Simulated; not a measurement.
Computed results, one entry a study.

```
Current across vacuum gaps: Pb(111) / 4.75 Å vacuum / Pb(111) and others
1.0
     3.50074    0.00000    0.00000
    -1.75037    3.03173    0.00000
     0.00000    0.00000   70.20022
Pb
20
Direct
  0.00000 0.00000 0.09971
  0.33333 0.66667 0.14043
  0.66667 0.33333 0.18115
  0.00000 0.00000 0.22187
  0.33333 0.66667 0.26258
  0.66667 0.33333 0.30330
  0.00000 0.00000 0.34402
  0.33333 0.66667 0.38473
  0.66667 0.33333 0.42545
  0.00000 0.00000 0.46617
  0.66667 0.33333 0.53383
  0.00000 0.00000 0.57455
  0.33333 0.66667 0.61527
  0.66667 0.33333 0.65598
  0.00000 0.00000 0.69670
  0.33333 0.66667 0.73742
  0.66667 0.33333 0.77813
  0.00000 0.00000 0.81885
  0.33333 0.66667 0.85957
  0.66667 0.33333 0.90029
# method: plane-wave DFT, PBEsol, PAW files; density and current solved under bias between two reservoirs (Landauer), atoms on ideal sites; PAW set soft_1
# program: unnamed code
# settings of one run: cutoff 420 eV, 6×6×1 k-mesh, Fermi-Dirac occupations, smearing width 0.1 eV, left face Pb(111), right face Pb(111), gap 4.75 A, plane to plane, PAW set soft 1
# cost: 3 runs, 12 min in all on 4 threads of Arm Neoverse V1, shared host (the runs of this entry)
# notes: The program’s warnings: xc potential rough in thin density. On every other k-point the current at 4.75 Å differs by up to 7.1 % (at 0.6 V), a sign, though no proof, that the mesh serves. Spin-orbit coupling is left out, which matters for Pb.
# I/V at 0.6 V, gap 3.25 Å: 1.017 G0 per cell
# I/V at 0.6 V, gap 4.75 Å: 0.2483 G0 per cell
# I/V at 0.6 V, gap 6.5 Å: 0.01271 G0 per cell
# decay constant β over all gaps: 1.36 Å⁻¹
# decay constant β between the two widest gaps: 1.70 Å⁻¹
# apparent barrier ħ²β²/8m from the widest gaps: 2.75 eV
```

[Logs are printed without paths, hosts, clocks, repeated set-up lines and the standing remarks that a program may print on its own settings, such as how far it seeks lower states.]

[Hosts, paths, dates, database ids (printed as entryN), source tags and the programs' standing remarks are cut or masked in the printed files.]
